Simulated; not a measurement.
# MoSSe/WS2 (heterobilayer): band edges against the vacuum level

How far do hybrids and GW move each band edge of MoSSe/WS2 (heterobilayer) on an absolute scale?

Program: an electronic-structure code. Level of theory: density functionals and G0W0, plane waves, PAW, Coulomb interaction cut off across the vacuum. Results are calculated unless marked as measured.

## 1. Set-up

The cell holds 6 atoms: 1 Mo, 3 S, 1 Se and 1 W. Cell: a = 3.155 Å, b = 3.155 Å, c = 41.700 Å, α = 90.0°, β = 90.0°, γ = 120.0°. It derives from Mo1S1Se1. Regions: layer 1 (MoSSe), 3 atoms (1 Mo, 1 S and 1 Se); layer 2 (WS2), 3 atoms (1 W and 2 S). Vacuum lies along c.

The structure was relaxed with LDA. The runs that relaxed it are not among those shown. Spin-orbit coupling is left out unless a step names it. The Coulomb interaction is cut off across the vacuum.

## 2. LDA, 9×9×1 mesh

The cheap functional maps the bands first; the places of the edges decide which points the dearer methods must see.

This step: DFT, LDA, plane waves, PAW; PAW set soft_1.

Input file input.yaml:

```yaml
crystal:
  lattice:
    - [3.1550065893, 0.0, 0.0]
    - [-1.5775032947, 2.7323158554, 0.0]
    - [0.0, 0.0, 41.7]
  atoms:
    - { symbol: Mo, position: [0.3333333333, 0.6666666667, 0.4301214285] }
    - { symbol: S, position: [0.6666666667, 0.3333333333, 0.4668163373] }
    - { symbol: Se, position: [0.6666666667, 0.3333333333, 0.3893680195] }
    - { symbol: W, position: [0.0, 0.0, 0.5734614976] }
    - { symbol: S, position: [0.3333333333, 0.6666666667, 0.6106319805] }
    - { symbol: S, position: [0.3333333333, 0.6666666667, 0.5362741724] }
  periodic: [true, true, false]
kpoints:
  mp_grid: { grid: [9, 9, 1] }
  band_path:
    path:
      - [0, 0, 0]
      - [0.5, 0, 0]
      - [0.3333333333333, 0.3333333333333, 0]
      - [0, 0, 0]
    npoints: 10
hamiltonian:
  xc: lda
  pseudopotentials: { kind: paw, paw: { folder: soft_1 }, xc_functional: pbe }
scf:
  occupations: { method: fermi_dirac, width: 0.02 }
  n_extra_bands: 6
output:
  eigenvalues: true
  forces: true
  stress: true
  write_density: true
  write_potential: true
  elf: true
  volumetric_format: npy
```

Run with:

```sh
$ dft run input.yaml --threads 2 --pin off --max-ram 92160MiB --backend cuda --events-out ev --progress --plain --runs-dir out --devices 1 --max-vram 13GiB
```

Numbers of over 12 decimals in the logs are rounded to 6 here.

The program printed:

```text
scf.n_extra_bands = 6 over 31 filled bands (N_el = 62.0): the run solves 37 bands
GPUs: using 1 of 1 available (devices: 1).
Engine: dft, x86_64-unknown-linux-gnu
Pseudopotentials: kind: paw
Pseudopotential: Mo, paw, valence charge 14, recommended cutoff 420 eV (normal), soft_1/Mo.paw
Pseudopotential: S, paw, valence charge 6, recommended cutoff 420 eV (normal), soft_1/S.paw
Pseudopotential: Se, paw, valence charge 16, recommended cutoff 420 eV (normal), soft_1/Se.paw
Pseudopotential: W, paw, valence charge 14, recommended cutoff 420 eV (normal), soft_1/W.paw
Functional definition: SPW92
  exchange = slater_x
  correlation = pw_c
device memory: the entry about to start is reckoned to put 4.2 GiB on a device that reports 56.9 GiB free (of which the cap on the GPU budget leaves the run 13.0 GiB)
GPU FFT provider: cuFFT
GPU libraries: cuBLAS 13.8.2, cuFFT 12.4.0, cuSOLVER 12.3.4
Crystal: 6 atoms, lattice volume = 359.474 Å³
Basis set: ecut = 420 eV, 6919 PW (Γ)
Bands: 37, of which v1, the nominal top of the filled ones, is band 31 counted from 1 (30 counted from 0)
Symmetry: 6 space group operations
Space group: P3m1 (ITA 156), of the structure as read, at distance tolerance 7.1e-5 Å
k-points: 12 of 81 (time reversal used)
Non-local potential: Mo, projectors of the file, l = 0: 3, l = 1: 2, l = 2: 2, l = 3: 1
Non-local potential: S, projectors of the file, l = 0: 2, l = 1: 2, l = 2: 1
Non-local potential: Se, projectors of the file, l = 0: 2, l = 1: 2, l = 2: 3, l = 3: 1
Non-local potential: W, projectors of the file, l = 0: 3, l = 1: 2, l = 2: 2, l = 3: 1
PAW form: soft (Blöchl's): semilocal exchange-correlation on the pseudo side does not see the compensation charge
PAW frozen core: Mo, regenerated for the run's functional, and the local potential with it (the file was generated under x = pbe(κ = 0.804, μ = 0.219515), c = pbe(β = 0.066725))
PAW frozen core: S, regenerated for the run's functional, and the local potential with it (the file was generated under x = pbe(κ = 0.804, μ = 0.219515), c = pbe(β = 0.066725))
PAW frozen core: Se, regenerated for the run's functional, and the local potential with it (the file was generated under x = pbe(κ = 0.804, μ = 0.219515), c = pbe(β = 0.066725))
PAW frozen core: W, regenerated for the run's functional, and the local potential with it (the file was generated under x = pbe(κ = 0.804, μ = 0.219515), c = pbe(β = 0.066725))
PAW one-centre angular grid: Mo, 590 points (default); XC on 64 Gauss nodes
PAW one-centre angular grid: S, 110 points (default); XC on 64 Gauss nodes
PAW one-centre angular grid: Se, 590 points (default); XC on 64 Gauss nodes
PAW one-centre angular grid: W, 590 points (default); XC on 64 Gauss nodes
Initial wavefunctions: pseudopotential atomic-orbital guess
GPU buffer pool allocated for 165888 grid points (all kernels)
GPU transforms: local potential and band sums: pruned to the plane-wave sphere, on 24×24×288
Functional: x = slater, c = lda
SCF iter   1: F=—  HF=-22972.307414 eV  |F-HF|=—  |Δ(HF+E_count)|=         —  Δρ=3.47e-2  dr2=6.03e0  ethr=3.10e-3  ⟨swp⟩=17.9  Hψ=3509  notcnv=0
preconditioner: auto → Resta (q_TF=auto, 2.036 Å⁻¹)  ε∞=2.9  [insulator: Δε(μ)=0.844 eV  Ē_g=8.617 eV  σ=0.020 eV  W_gap=1.00  n_scr=26 (ndim 8)  ℏωp=11.8 eV  f_vac=0.687  D(μ)=0.00/eV (n_scr^D=0)  ε∞_Penn≈2.9  vacuum switching on, ρ_ref=5.4e-3 e/Å³]
SCF iter   2: F=—  HF=-22971.197513 eV  |F-HF|=—  |Δ(HF+E_count)|=    1.11e0  Δρ=1.88e-2  dr2=4.17e0  ethr=3.10e-3  ⟨swp⟩=4.8  Hψ=1220  notcnv=0  defer=20
preconditioner: auto → LDOS  [metal: Δε(μ)=0.124 eV  Ē_g=7.954 eV  σ=0.020 eV  W_gap=0.50  n_scr=26 (ndim 8)  ℏωp=11.8 eV  f_vac=0.687  D(μ)=0.62/eV (n_scr^D=6)  β→1.0]
SCF iter   3: F=—  HF=-22970.816178 eV  |F-HF|=—  |Δ(HF+E_count)|=   3.81e-1  Δρ=8.64e-3  dr2=1.03e0  ethr=3.10e-3  ⟨swp⟩=5.2  Hψ=1100  notcnv=0  defer=18
SCF iter   4: F=—  HF=-22970.675281 eV  |F-HF|=—  |Δ(HF+E_count)|=   1.41e-1  Δρ=4.84e-3  dr2=3.59e-1  ethr=1.67e-3  ⟨swp⟩=4.1  Hψ=864  notcnv=0  defer=17
SCF iter   5: F=—  HF=-22970.646775 eV  |F-HF|=—  |Δ(HF+E_count)|=   2.85e-2  Δρ=2.30e-3  dr2=1.72e-1  ethr=5.80e-4  ⟨swp⟩=4.8  Hψ=933  notcnv=0  defer=16
SCF iter   6: F=—  HF=-22970.638787 eV  |F-HF|=—  |Δ(HF+E_count)|=   7.99e-3  Δρ=2.08e-3  dr2=5.19e-2  ethr=2.77e-4  ⟨swp⟩=4.3  Hψ=729  notcnv=0  defer=16
SCF iter   7: F=—  HF=-22970.632792 eV  |F-HF|=—  |Δ(HF+E_count)|=   6.00e-3  Δρ=9.99e-4  dr2=1.20e-2  ethr=8.37e-5  ⟨swp⟩=2.9  Hψ=689  notcnv=0  defer=16
SCF iter   8: F=—  HF=-22970.631609 eV  |F-HF|=—  |Δ(HF+E_count)|=   1.18e-3  Δρ=3.80e-4  dr2=2.75e-3  ethr=1.94e-5  ⟨swp⟩=3.8  Hψ=866  notcnv=0  defer=16
SCF iter   9: F=—  HF=-22970.631405 eV  |F-HF|=—  |Δ(HF+E_count)|=   2.04e-4  Δρ=1.65e-4  dr2=6.02e-5  ethr=4.44e-6  ⟨swp⟩=2.8  Hψ=732  notcnv=0  defer=16
SCF iter  10: F=—  HF=-22970.631592 eV  |F-HF|=—  |Δ(HF+E_count)|=   1.87e-4  Δρ=7.70e-5  dr2=2.60e-5  ethr=9.70e-8  ⟨swp⟩=3.9  Hψ=1077  notcnv=0  defer=16
SCF iter  11: F=—  HF=-22970.631598 eV  |F-HF|=—  |Δ(HF+E_count)|=   5.78e-6  Δρ=2.73e-5  dr2=5.90e-6  ethr=4.20e-8  ⟨swp⟩=2.8  Hψ=741  notcnv=0  defer=16
SCF iter  12: F=—  HF=-22970.631599 eV  |F-HF|=—  |Δ(HF+E_count)|=   1.05e-6  Δρ=6.95e-6  dr2=1.87e-7  ethr=9.52e-9  ⟨swp⟩=2.9  Hψ=774  notcnv=0  defer=16
SCF iter  13: F=-22970.631599 eV  HF=-22970.631599 eV  |F-HF|=5.91e-8  |Δ(HF+E_count)|=   2.37e-7  Δρ=3.57e-6  dr2=1.00e-7  ethr=1.61e-10  ⟨swp⟩=30.2  Hψ=5959  notcnv=0
SCF 1 converged in 13 iterations: F = -22970.631599 eV  dr2 = 1.00e-7
[...]
device memory: the entry about to start is reckoned to put 2.8 GiB on a device that reports 57.3 GiB free (of which the cap on the GPU budget leaves the run 13.0 GiB)
NSCF: frozen V_eff on 31 k-points
WARN: The output density's exchange-correlation potential varies sharply where the density is thin. Do not read a vacuum level from v_tot or v_xc, or from such a field of the output density. On a cell that repeats whose density bears no net charge and no dipole along the vacuum's axis use v_es (v_loc + v_h of the components); under efield.dipole_correction with no amplitude use v_es + v_field, which holds any externa [...]
SCF converged after 13 iterations
Free energy (F): -22970.631599 eV
Harris-Foulkes:  -22970.631599 eV  (|F-HF|=5.91e-8)
Internal energy: -22970.631599 eV  (E = F + TS)
E sigma→0 (E₀):  -22970.631599 eV
Fermi energy:    -4.624145 eV
--- Per-component energies (eV) ---
  E_band       = -1726.651442
  E_kinetic    = 1281.255177
  E_local      = -268238.534892  (includes V_loc(G=0)·N_el)
  E_nonlocal   = -109.341319
  E_hartree    = 133344.942692
  E_xc         = -793.557816
  E_vxc        = -794.325347  (∫ρ·V_xc dr)
  E_paw        = -15200.971367  (= ΣΔE_a)
  E_vpaw       = -555.554859  (= ΣTr[D̂ρ^β])
  E_aug_tail   = -0.000172  (compensation charges beyond the density's cutoff)
  E_ewald      = 126742.143080
  E_core_change = 3.433018  (= ΣΔE_core)
  E_smearing   = -0.000000  (= −TS)
  E_closure    = 0.000000  (closes the sum)
  Σ components = -22970.631599   (vs F -22970.631599, Δ=0.00e0)
--- Forces (eV/Å), atoms counted from 1 ---
  atom   1  Mo     0.00000000    -0.00000000     0.00342711
  atom   2  S     -0.00000000     0.00000000    -0.00107445
  atom   3  Se     0.00000000     0.00000000    -0.00258035
  atom   4  W      0.00000000    -0.00000000     0.00028433
  atom   5  S      0.00000000     0.00000000     0.00110618
  atom   6  S      0.00000000     0.00000000    -0.00100594
  max |Σ_I F_I| component: 1.57e-4 eV/Å
--- 2D stress c σ (N/m, compression-positive) ---
        0.003842       0.000000       0.000000
        0.000000       0.003842       0.000000
        0.000000       0.000000       0.000000
  P = ½ c Tr σ = 0.0038 N/m
--- Band table (eV; the first three rows and the last of 12) ---
  k-point 0: bands = [... 27 lower, -6.9652, -6.9652, -6.1172, -5.0730, -2.8376, -2.8376, -2.6204, -2.6204, ... 2 higher]
  k-point 1: bands = [... 27 lower, -7.0065, -6.8615, -6.1220, -5.3797, -3.1884, -3.0328, -2.8130, -2.7961, ... 2 higher]
  k-point 2: bands = [... 27 lower, -7.2961, -7.0095, -6.4792, -6.2099, -3.9102, -3.2521, -3.2483, -2.8952, ... 2 higher]
  k-point 11: bands = [... 27 lower, -8.1278, -7.8548, -5.8769, -5.5954, -4.0177, -3.7533, -3.1438, -2.5398, ... 2 higher]
```

The job ended after 7.7 s (1 × NVIDIA H100 80GB HBM3 (shared by 6 runs) with 2 threads of AMD EPYC 7R13 (Zen 3), shared host; peak memory 1.1 GiB; 10 s of CPU time).

Reading the cycles: dr2 is the Hartree energy of the density residual (eV), the measure of convergence; HF is the Harris–Foulkes estimate of the energy, which meets the free energy F at convergence.

This step gave:

| Quantity | Value |
| --- | --- |
| filled bands | 31 |
| gap | 0.8764 eV |
| valence top at | Γ |
| conduction bottom at | k = (0.167, 0.167, 0.000) |
| least direct gap | 1.578 eV |
| cell height | 41.7 Å |
| thickness between outer atoms | 9.227 Å |
| ionisation potential (top face) | 5.463 eV |
| electron affinity (top face) | 4.587 eV |

The gap is indirect, with the least direct gap 0.70 eV higher.

The planar mean of the electrostatic potential energy oscillates, so the rows of the table below give means over windows of 2.03 Å about each position, cut where the curve ends. Its maxima inside the range that stand out by 2 % of the span (Å: eV): -2.0: -12.5, 0.0: -0.687, 2.2: -12.5, 3.9: -12.6. Its minima: -2.9: -23.8, -1.4: -14.5, 1.6: -14.5, 3.0: -20.4, 4.5: -14.5.

Planar mean of the electrostatic potential energy against height above the sheet's middle; means over each step:

| height above the sheet's middle (Å) | planar mean of the electrostatic potential energy (eV) |
| --- | --- |
| -10.57 | -0.390 |
| -8.54 | -0.392 |
| -6.51 | -1.11 |
| -4.48 | -10.2 |
| -2.45 | -17.7 |
| -0.42 | -5.34 |
| 1.61 | -12.0 |
| 3.64 | -16.4 |
| 5.67 | -4.20 |
| 7.70 | 0.378 |
| 9.73 | 0.390 |

## 3. HSE06, 9×9×1 mesh

The screened hybrid is the usual rung above semilocal functionals: a quarter of exact exchange, cut off beyond a few ångström.

This step: DFT, HSE06, plane waves, PAW; PAW set soft_1.

input.yaml: that of step 2 with these lines changed.

```diff
@@ -17,12 +17,12 @@
     path:
-      - [0, 0, 0]
-      - [0.5, 0, 0]
-      - [0.3333333333333, 0.3333333333333, 0]
-      - [0, 0, 0]
-    npoints: 10
+      - [0.0, 0.0, 0.0]
+      - [0.5, 0.0, 0.0]
+      - [0.3333333333, 0.3333333333, 0.0]
+      - [0.1666666667, 0.1666666667, 0.0]
+    npoints: 1
 hamiltonian:
-  xc: lda
-  pseudopotentials: { kind: paw, paw: { folder: soft_1 }, xc_functional: pbe }
+  xc: hse06
+  pseudopotentials: { kind: paw, paw: { folder: soft_1 } }
 scf:
-  occupations: { method: fermi_dirac, width: 0.02 }
+  occupations: { method: fixed }
   n_extra_bands: 6
@@ -30,4 +30,2 @@
   eigenvalues: true
-  forces: true
-  stress: true
   write_density: true
```

The program printed:

```text
[...]
GPUs: using 1 of 1 available (devices: 1).
[...]
davidson cushion auto → on  (no smearing: the cushion is to keep the highest requested band from converging to the state above it; pin scf.eigensolver.cushion to override)
[...]
GPU FFT provider: cuFFT
GPU libraries: cuBLAS 13.8.2, cuFFT 12.4.0, cuSOLVER 12.3.4
Crystal: 6 atoms, lattice volume = 359.474 Å³
Basis set: ecut = 420 eV, 6919 PW (Γ)
Bands: 37, of which v1, the nominal top of the filled ones, is band 31 counted from 1 (30 counted from 0)
Symmetry: 6 space group operations
[...]
k-points: 12 of 81 (time reversal used)
[...]
GPU buffer pool allocated for 165888 grid points (all kernels)
[...]
iter 1 solved again at ethr=9.88e-3 eV; its pass at ethr=1.00e-1 eV (dr2=6.13e0 eV) is discarded
[...]
NSCF: frozen V_eff on 4 k-points
[...]
hybrid SCF converged: 2 outer / 13 inner (+12 warm-up), last move |dexx| = 3.44e-6 eV, tail = 1.25e-7 eV
Stability not checked: this state was not tested for a lower state beside it, because the functional holds exact exchange (a hybrid, or Hartree-Fock), whose exchange loop this test does not read (fock_operator; see scf.lower_state_search)
Free energy (F): -23527.914452 eV
Frozen-core exchange: fock
[...]
Internal energy: -23527.914452 eV  (E = F + TS)
E sigma→0 (E₀):  -23527.914452 eV
Fermi energy:    -5.223499 eV
[...]
--- Band table (eV; the first three rows and the last of 12) ---
  k-point 0: bands = [... 27 lower, -7.2773, -7.2773, -6.3317, -5.2235, -2.2840, -2.2840, -2.0101, -2.0101, ... 2 higher]
  k-point 1: bands = [... 27 lower, -7.4114, -7.2330, -6.3667, -5.5638, -2.6539, -2.4741, -2.2834, -2.2131, ... 2 higher]
  k-point 2: bands = [... 27 lower, -7.7062, -7.4595, -6.7890, -6.4627, -3.4362, -2.7745, -2.6991, -2.3635, ... 2 higher]
  k-point 11: bands = [... 27 lower, -8.7110, -8.4626, -6.0321, -5.7029, -3.6658, -3.3574, -2.5464, -1.8887, ... 2 higher]
  the weakly bound empty levels are not read free of the cell's end (exact_exchange)
```

It took 64 s on 1 × NVIDIA H100 80GB HBM3 (shared by 6 runs) with 2 threads; peak memory 2.1 GiB.

This step gave:

| Property | Result |
| --- | --- |
| gap | 1.459 eV |
| valence top at | Γ |
| conduction bottom at | k = (0.167, 0.167, 0.000) |
| least direct gap | 2.037 eV |
| cell height | 41.7 Å |
| thickness between outer atoms | 9.227 Å |
| ionisation potential (top face) | 5.647 eV |
| electron affinity (top face) | 4.187 eV |
| exact-exchange fraction | 0.25 |

The gap stands +0.58 eV against LDA.

(Continued in part 2 of 2.)

[Paths, hosts, dates, memory and timing lines, banners, echoed tables and standing remarks are left out of the program output.]

[Logs are printed without paths, hosts, clocks, repeated set-up lines and the standing remarks that a program may print on its own settings, such as how far it seeks lower states.]

[Runs of the session that timed out or met a known fault of the program may be left out.]

[Cells called generated may have been cut or substituted from an entry of the Crystallography Open Database or the Materials Project.]

[Hosts, paths, dates, database ids (printed as entryN), source tags and the programs' standing remarks are cut or masked in the printed files.]
